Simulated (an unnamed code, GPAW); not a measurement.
## Ti2COS MXene bilayer, AB: work function by functional and basis

How far do functional and basis move the work function of Ti2COS MXene bilayer, AB?

Program: GPAW 26.7.0 and the unnamed code. Level of theory: unnamed-code plane waves; layer without images along its normal, relaxation of atoms and in-plane cell, with D3(BJ) dispersion; PAW set soft_1, in the first sound run; inputs show where later runs differ. Results are calculated unless marked as measured.

Most raw output is cut from this account.

## Step 1: Set-up

The cell holds 10 atoms: 2 S, 4 Ti, 2 C and 2 O. Cell: a = 3.100 Å, b = 3.100 Å, c = 27.502 Å, α = 90.0°, β = 90.0°, γ = 120.0°. Regions: layer 1: Ti2COS MXene, 5 atoms (1 S, 2 Ti, 1 C and 1 O); layer 2: Ti2COS MXene, 5 atoms (1 S, 2 Ti, 1 C and 1 O). Vacuum lies along c.

## Step 2: Relaxing the atoms

Forces are removed first; all later runs use this geometry.

The input, input.yaml:

```yaml
crystal:
  lattice:
    - [3.10024, 0.0, 0.0]
    - [-1.55012, 2.6848865978, 0.0]
    - [0.0, 0.0, 27.501552243]
  atoms:
    - { symbol: S, position: [0.3333333333, 0.6666666667, 0.2545310875] }
    - { symbol: Ti, position: [0.6666666667, 0.3333333333, 0.3174720403] }
    - { symbol: C, position: [0.0, 0.0, 0.3619521517] }
    - { symbol: Ti, position: [0.3333333333, 0.6666666667, 0.4064322631] }
    - { symbol: O, position: [0.6666666667, 0.3333333333, 0.4463666637] }
    - { symbol: S, position: [0.6666666667, 0.3333333333, 0.5536333363] }
    - { symbol: Ti, position: [0.0, 0.0, 0.6165742891] }
    - { symbol: C, position: [0.3333333333, 0.6666666667, 0.6610544005] }
    - { symbol: Ti, position: [0.6666666667, 0.3333333333, 0.7055345119] }
    - { symbol: O, position: [0.0, 0.0, 0.7454689125] }
  periodic: [true, true, false]
kpoints:
  mp_grid: { grid: [12, 12, 1] }
hamiltonian:
  xc: pbe
  dispersion: d3bj
  pseudopotentials: { kind: paw, paw: { folder: soft_1 } }
scf:
  occupations: { method: fermi_dirac, width: 0.05 }
relax:
  f_tol: 0.01
  max_steps: 90
  cell: {}
```

On the command line:

```bash
$ dft run input.yaml --threads 4 --pin off --max-ram 8192MiB --backend cpu --events-out ev --progress --plain --runs-dir out
```

The job ended after 2.1 min (4 threads of Arm Neoverse V1, shared host; peak memory 0.96 GiB; 7.8 min of CPU time).

This run has no spin polarisation, although Ti can carry a moment.

The steps of the relaxation:

| step | energy less that of the first step (eV) | largest force component (eV/Å) | volume (Å³) |
| --- | --- | --- | --- |
| 1 | 0.0000 | 3.3495 | 422.87 |
| 2 | -0.8806 | 1.1488 | 419.68 |
| 3 | -0.8997 | 0.5634 | 411.60 |
| 4 | -0.9348 | 0.1219 | 417.09 |
| 5 | -0.9362 | 0.0671 | 416.74 |
| 6 | -0.9365 | 0.0078 | 416.52 |
| 7 | -0.9364 | 0.0042 | 416.64 |
| 8* | -0.9341 | 0.0037 | 416.64 |
| 9 | -0.9342 | 0.0007 | 416.50 |
| 10* | -0.9342 | 0.0006 | 416.50 |

Relaxation steps marked * repeat the geometry before them on a plane-wave basis chosen anew for their cell, so energy and pressure can jump there.

Forces are held to the 6 operations that the run works with; a distortion that breaks them can't arise in this run.

| cell as run | before | after | change |
| --- | --- | --- | --- |
| a (Å) | 3.100 | 3.077 | -0.8 % |
| b (Å) | 3.100 | 3.077 | -0.8 % |

The atoms that moved most (Å, along periodic axes as changes of fractional coordinates times the final cell, across vacuum about the mean position):

| atom | dx | dy | dz | length |
| --- | --- | --- | --- | --- |
| O10 | 0.000 | 0.000 | -0.208 | 0.208 |
| S1 | 0.000 | 0.000 | 0.185 | 0.185 |
| O5 | 0.000 | 0.000 | -0.112 | 0.112 |
| Ti4 | 0.000 | 0.000 | 0.111 | 0.111 |
| C8 | 0.000 | 0.000 | -0.088 | 0.088 |
| S6 | 0.000 | 0.000 | 0.085 | 0.085 |
| Ti2 | 0.000 | 0.000 | 0.055 | 0.055 |
| Ti7 | 0.000 | 0.000 | -0.051 | 0.051 |

This step gave:

- free energy: -13452.9768 eV
- smearing term TS: 0.01726 eV
- symmetry operations: 6

The relaxation lowered the energy of the cell by 0.934 eV.

## Step 3: The slab's potential

The work function is the vacuum plateau of the electrostatic potential less the Fermi level; a dipole layer lets the two faces have plateaus of their own.

This step: GPAW, PAW setups; slab in vacuum (GPAW 26.7.0).

The cell differs from the one that the last finished run ended in (c 50.803 → 27.108 Å).

The input, run.py:

```python
import json
import numpy as np
from ase import Atoms
from gpaw import GPAW, PW

slab = Atoms(
    ['S', 'Ti', 'C', 'Ti', 'O', 'S', 'Ti', 'C', 'Ti', 'O'],
    positions=[
        [0.00000, 1.77639, 7.00000],
        [1.53840, 0.88820, 8.60114],
        [0.00000, -0.00000, 9.78463],
        [0.00000, 1.77639, 11.10390],
        [1.53840, 0.88820, 11.97919],
        [1.53840, 0.88820, 15.12589],
        [0.00000, -0.00000, 16.72060],
        [0.00000, 1.77639, 17.90719],
        [1.53840, 0.88820, 19.22488],
        [0.00000, -0.00000, 20.10850]],
    cell=[[3.0768, -0.0, -0.0], [-1.5384, 2.66459, -0.0], [-0.0, -0.0, 27.1085]],
    pbc=[True, True, False])

slab.calc = GPAW(mode=PW(500), xc='PBE', kpts={'size': (12, 12, 1), 'gamma': True},
                 occupations={'name': 'fermi-dirac', 'width': 0.05}, nbands='160%',
                 convergence={'density': 1e-05}, maxiter=200,
                 poissonsolver={'dipolelayer': 'xy'},
                 symmetry={'tolerance': 1e-3}, txt='slab.txt')
result = {}
energy = slab.get_potential_energy()
fermi = slab.calc.get_fermi_level()
v = slab.calc.get_electrostatic_potential().mean((0, 1)) - fermi
n = slab.calc.get_pseudo_density().mean((0, 1))
L = slab.cell[2, 2]
z = np.arange(len(v)) * L / len(v)
low, high = slab.positions[:, 2].min(), slab.positions[:, 2].max()
below, above = np.interp([low - 4.8, high + 4.8], z, v)
slopes = [np.interp(x, z, np.gradient(v, z)) for x in (low - 4.8, high + 4.8)]
eps = np.array([[slab.calc.get_eigenvalues(k, s) for k in range(len(slab.calc.get_ibz_k_points()))]
                for s in range(slab.calc.get_number_of_spins())]) - fermi
top, bottom = eps[eps < 0].max(), eps[eps > 0].min()
dipole = slab.get_dipole_moment()[2]
print(f'energy {energy:.4f} eV, Fermi level {fermi:.4f} eV, dipole {dipole:.5f} e A')
print(f'potential 4.8 A off the faces, from the Fermi level: lower {below:.4f} eV, upper {above:.4f} eV')
print(f'slope of the potential there: lower {slopes[0]:.5f}, upper {slopes[1]:.5f} eV/A')
print(f'nearest levels on the mesh: {top:.4f} and {bottom:.4f} eV')
print('magnetic moment', round(slab.get_magnetic_moment(), 3))
result.update(energy=energy, fermi=fermi, dipole=dipole, below=below, above=above, slopes=slopes, edges=[top, bottom],
              z=z.tolist(), v=v.tolist(), n=n.tolist(), positions=slab.positions.tolist(),
              forces=slab.get_forces(apply_constraint=False).tolist(), moments=slab.get_magnetic_moments().tolist())
json.dump(result, open('result.json', 'w'))
```

On the command line:

```bash
$ OMP_NUM_THREADS=1 OPENBLAS_NUM_THREADS=1 python run.py
```

Numbers from this step:

| Quantity | Value |
| --- | --- |
| dipole along the normal | 0.01569 e·Å |
| levels nearest the Fermi level on the mesh | -0.02127, 0.002866 eV from the Fermi level |
| upper work function | 5.620 eV |
| lower work function | 5.958 eV |

The electrostatic potential energy of an electron (without an applied field's), less the Fermi level, planar mean oscillates, so the rows of the table below give means over windows of 1 Å about each position, cut where the curve ends. Its maxima inside the range that stand out by 2 % of the span (Å: eV): 7.7: -4.33, 9.3: -6.96, 10.3: -5.30, 11.7: -12.3, 13.5: 5.26, 15.9: -4.43, 17.4: -6.88, 18.4: -5.30, 19.8: -12.1. Its minima: 7.0: -19.7, 8.6: -17.8, 9.8: -11.4, 11.1: -18.6, 11.9: -13.3, 15.1: -19.8, 16.7: -17.7, 17.9: -11.4, 19.3: -18.5, 20.0: -13.2.

Electrostatic potential energy of an electron (without an applied field's), less the Fermi level, planar mean against z; means over each step:

| z (Å) | electrostatic potential energy of an electron (without an applied field's), less the Fermi level, planar mean (eV) |
| --- | --- |
| 0 | 5.89 |
| 1 | 5.96 |
| 2 | 5.96 |
| 3 | 5.96 |
| 4 | 5.95 |
| 5 | 5.82 |
| 6 | 2.65 |
| 7 | -13.5 |
| 8 | -8.58 |
| 9 | -11.9 |
| 10 | -8.18 |
| 11 | -14.7 |
| 12 | -9.02 |
| 13 | 4.35 |
| 14 | 3.49 |
| 15 | -12.9 |
| 16 | -7.76 |
| 17 | -12.9 |
| 18 | -8.31 |
| 19 | -13.7 |
| 20 | -10.7 |
| 21 | 3.76 |
| 22 | 5.56 |
| 23 | 5.62 |
| 24 | 5.62 |
| 25 | 5.62 |
| 26 | 5.62 |
| 27 | 5.66 |

The pseudo valence density, planar mean oscillates, so the rows of the table below give means over windows of 2.52 Å about each position, cut where the curve ends. Its maxima inside the range that stand out by 2 % of the span (Å: e/Å³): 7.4: 0.513, 8.5: 1.45, 11.0: 1.49, 15.5: 0.513, 16.7: 1.47, 19.2: 1.50. Its minima: 7.7: 0.432, 10.3: 0.470, 13.4: 0.0237, 15.9: 0.435, 18.4: 0.471.

The pseudo valence density, planar mean by z; means over each step:

| z (Å) | pseudo valence density, planar mean (e/Å³) |
| --- | --- |
| 1.26 | 0 |
| 3.78 | 7.5e-4 |
| 6.30 | 0.254 |
| 8.82 | 0.770 |
| 11.34 | 0.885 |
| 13.86 | 0.173 |
| 16.38 | 0.761 |
| 18.90 | 0.871 |
| 21.42 | 0.156 |
| 23.94 | 2.6e-5 |

Force by atom:

| atom | x (eV/Å) | y (eV/Å) | z (eV/Å) | size |
| --- | --- | --- | --- | --- |
| S1 | 0.000 | 0.000 | -0.205 | 0.205 |
| Ti2 | 0.000 | 0.000 | -0.093 | 0.093 |
| C3 | 0.000 | 0.000 | 0.031 | 0.031 |
| Ti4 | 0.000 | 0.000 | -0.048 | 0.048 |
| O5 | 0.000 | 0.000 | 0.167 | 0.167 |
| S6 | 0.000 | 0.000 | -0.097 | 0.097 |
| Ti7 | 0.000 | 0.000 | -0.018 | 0.018 |
| C8 | 0.000 | 0.000 | 0.041 | 0.041 |
| Ti9 | 0.000 | 0.000 | 0.073 | 0.073 |
| O10 | 0.000 | 0.000 | 0.223 | 0.223 |

The potential is flat to 7.8e-4 eV/Å where it is read, so the vacuum is wide enough. The geometry is the other program's minimum (found with a dispersion term); here the largest force on a free atom is 0.22 eV/Å.

## Step 4: Self-consistent run: xc = "RPBE"

The same geometry under RPBE, to see how far the functional moves the levels against the vacuum.

run.py, as its differences from that of step 3:

```diff
@@ -21,3 +21,3 @@
 
-slab.calc = GPAW(mode=PW(500), xc='PBE', kpts={'size': (12, 12, 1), 'gamma': True},
+slab.calc = GPAW(mode=PW(500), xc='RPBE', kpts={'size': (12, 12, 1), 'gamma': True},
                  occupations={'name': 'fermi-dirac', 'width': 0.05}, nbands='160%',
```

This step gave:

| Quantity | Value |
| --- | --- |
| dipole along the normal | 0.01883 e·Å |
| levels nearest the Fermi level on the mesh | -0.01849, 0.007395 eV from the Fermi level |
| upper work function | 5.451 eV |
| lower work function | 5.859 eV |

The electrostatic potential energy of an electron (without an applied field's), less the Fermi level, planar mean oscillates, so the rows of the table below give means over windows of 1 Å about each position, cut where the curve ends. Its maxima inside the range that stand out by 2 % of the span (Å: eV): 7.7: -4.43, 9.3: -7.09, 10.3: -5.43, 11.7: -12.5, 13.5: 5.05, 15.9: -4.53, 17.4: -7.01, 18.4: -5.43, 19.8: -12.2. Its minima: 7.0: -19.8, 8.6: -17.9, 9.8: -11.6, 11.1: -18.7, 11.9: -13.5, 15.1: -19.9, 16.7: -17.9, 17.9: -11.5, 19.3: -18.6, 20.0: -13.3.

The electrostatic potential energy of an electron (without an applied field's), less the Fermi level, planar mean by z; means over each step:

| z (Å) | electrostatic potential energy of an electron (without an applied field's), less the Fermi level, planar mean (eV) |
| --- | --- |
| 0 | 5.78 |
| 1 | 5.86 |
| 2 | 5.86 |
| 3 | 5.86 |
| 4 | 5.85 |
| 5 | 5.72 |
| 6 | 2.56 |
| 7 | -13.6 |
| 8 | -8.69 |
| 9 | -12.0 |
| 10 | -8.31 |
| 11 | -14.8 |
| 12 | -9.18 |
| 13 | 4.14 |
| 14 | 3.33 |
| 15 | -13.0 |
| 16 | -7.86 |
| 17 | -13.0 |
| 18 | -8.44 |
| 19 | -13.8 |
| 20 | -10.9 |
| 21 | 3.59 |
| 22 | 5.39 |
| 23 | 5.45 |
| 24 | 5.45 |
| 25 | 5.45 |
| 26 | 5.45 |
| 27 | 5.49 |

The pseudo valence density, planar mean oscillates, so the rows of the table below give means over windows of 2.52 Å about each position, cut where the curve ends. Its maxima inside the range that stand out by 2 % of the span (Å: e/Å³): 7.4: 0.513, 8.5: 1.45, 11.0: 1.49, 15.5: 0.514, 16.7: 1.47, 19.2: 1.50. Its minima: 7.7: 0.433, 10.3: 0.471, 13.4: 0.0226, 15.9: 0.435, 18.4: 0.471.

The pseudo valence density, planar mean by z; means over each step:

z (Å), pseudo valence density, planar mean (e/Å³) and a bar:
```
     1.26       0.00 
     3.78       0.00 
     6.30       0.25 #########
     8.82       0.77 ##########################
    11.34       0.89 ##############################
    13.86       0.17 ######
    16.38       0.76 ##########################
    18.90       0.87 ##############################
    21.42       0.16 #####
    23.94       0.00
```

Force by atom:

| atom | x (eV/Å) | y (eV/Å) | z (eV/Å) | size |
| --- | --- | --- | --- | --- |
| S1 | 0.000 | 0.000 | -0.394 | 0.394 |
| Ti2 | 0.000 | 0.000 | -0.154 | 0.154 |
| C3 | 0.000 | 0.000 | 0.048 | 0.048 |
| Ti4 | 0.000 | 0.000 | -0.098 | 0.098 |
| O5 | 0.000 | 0.000 | 0.365 | 0.365 |
| S6 | 0.000 | 0.000 | -0.200 | 0.200 |
| Ti7 | 0.000 | 0.000 | -0.074 | 0.074 |
| C8 | 0.000 | 0.000 | 0.063 | 0.063 |
| Ti9 | 0.000 | 0.000 | 0.032 | 0.032 |
| O10 | 0.000 | 0.000 | 0.501 | 0.501 |

The upper face's work function is 5.451 eV, against 5.620 eV in the first plane-wave PBE run at this geometry.

## Step 5: OptPBE vdW: xc = "optPBE-vdW"

The same geometry under optPBE-vdW, to see how far the functional moves the levels against the vacuum (the van der Waals functionals take revPBE setups).

run.py, as its differences from that of step 4:

```diff
@@ -21,3 +21,3 @@
 
-slab.calc = GPAW(mode=PW(500), xc='RPBE', kpts={'size': (12, 12, 1), 'gamma': True},
+slab.calc = GPAW(mode=PW(500), xc='optPBE-vdW', kpts={'size': (12, 12, 1), 'gamma': True},
                  occupations={'name': 'fermi-dirac', 'width': 0.05}, nbands='160%',
```

Numbers from this step:

| Quantity | Value |
| --- | --- |
| dipole along the normal | 0.01401 e·Å |
| levels nearest the Fermi level on the mesh | -0.01395, 0.008532 eV from the Fermi level |
| upper work function | 5.872 eV |
| lower work function | 6.173 eV |

The upper face's work function is 5.872 eV, against 5.620 eV in the first plane-wave PBE run at this geometry.

## Step 6: Self-consistent run: xc = "vdW-DF2"

The same geometry under vdW-DF2, to see how far the functional moves the levels against the vacuum (the van der Waals functionals take revPBE setups).

run.py, as its differences from that of step 5:

```diff
@@ -21,3 +21,3 @@
 
-slab.calc = GPAW(mode=PW(500), xc='optPBE-vdW', kpts={'size': (12, 12, 1), 'gamma': True},
+slab.calc = GPAW(mode=PW(500), xc='vdW-DF2', kpts={'size': (12, 12, 1), 'gamma': True},
                  occupations={'name': 'fermi-dirac', 'width': 0.05}, nbands='160%',
```

This step gave:

* dipole along the normal: 0.009534 e·Å
* levels nearest the Fermi level on the mesh: -0.003682, 0.01642 eV from the Fermi level
* upper work function: 6.119 eV
* lower work function: 6.323 eV

The electrostatic potential energy of an electron (without an applied field's), less the Fermi level, planar mean oscillates, so the rows of the table below give means over windows of 1 Å about each position, cut where the curve ends. Its maxima inside the range that stand out by 2 % of the span (Å: eV): 7.7: -4.43, 9.3: -7.01, 10.3: -5.38, 11.7: -12.2, 13.4: 5.59, 15.9: -4.53, 17.4: -6.93, 18.4: -5.38, 19.8: -12.0. Its minima: 7.0: -19.6, 8.6: -17.9, 9.8: -11.4, 11.1: -18.6, 11.9: -13.1, 15.1: -19.7, 16.7: -17.9, 17.9: -11.4, 19.3: -18.6, 20.0: -13.0.

Electrostatic potential energy of an electron (without an applied field's), less the Fermi level, planar mean against z; means over each step:

z (Å), electrostatic potential energy of an electron (without an applied field's), less the Fermi level, planar mean (eV) and a bar from the least value:
```
        0        6.3 ##############################
        1        6.3 ##############################
        2        6.3 ##############################
        3        6.3 ##############################
        4        6.3 ##############################
        5        6.2 ##############################
        6        2.8 #########################
        7      -13.5 ##
        8       -8.7 #########
        9      -12.0 ####
       10       -8.2 #########
       11      -14.8 
       12       -8.8 ########
       13        4.7 ############################
       14        3.7 ##########################
       15      -12.8 ###
       16       -7.9 ##########
       17      -13.0 ##
       18       -8.3 #########
       19      -13.8 #
       20      -10.6 ######
       21        4.1 ###########################
       22        6.0 ##############################
       23        6.1 ##############################
       24        6.1 ##############################
       25        6.1 ##############################
       26        6.1 ##############################
       27        6.1 ##############################
```

The upper face's work function is 6.119 eV, against 5.620 eV in the first plane-wave PBE run at this geometry.

## Step 7: Real-space grid: mode = "fd"

A real-space grid is a second complete basis, so it checks the plane-wave result.

run.py, as its differences from that of step 6:

```diff
@@ -3,3 +3,3 @@
 from ase import Atoms
-from gpaw import GPAW, PW
+from gpaw import GPAW
 
@@ -21,3 +21,3 @@
 
-slab.calc = GPAW(mode=PW(500), xc='vdW-DF2', kpts={'size': (12, 12, 1), 'gamma': True},
+slab.calc = GPAW(mode='fd', h=0.18, xc='PBE', kpts={'size': (12, 12, 1), 'gamma': True},
                  occupations={'name': 'fermi-dirac', 'width': 0.05}, nbands='160%',
```

This step gave:

* dipole along the normal: 0.01517 e·Å
* levels nearest the Fermi level on the mesh: -0.02248, 0.001939 eV from the Fermi level
* upper work function: 5.623 eV
* lower work function: 5.958 eV

The upper face's work function is 5.623 eV, against 5.620 eV in the first plane-wave PBE run at this geometry.

## Step 8: Result by level

Results by setting:

| no. | run | upper work function (eV) | lower work function (eV) |
| --- | --- | --- | --- |
| 1 | pw | 5.620 | 5.958 |
| 2 | RPBE | 5.451 | 5.859 |
| 3 | optPBE vdW | 5.872 | 6.173 |
| 4 | vdW DF2 | 6.119 | 6.323 |
| 5 | fd | 5.623 | 5.958 |

(Continued in part 2 of 2.)

[Logs are printed without paths, hosts, clocks, repeated set-up lines and the standing remarks that a program may print on its own settings, such as how far it seeks lower states.]

[Hosts, paths, dates, database ids (printed as entryN), source tags and the programs' standing remarks are cut or masked in the printed files.]
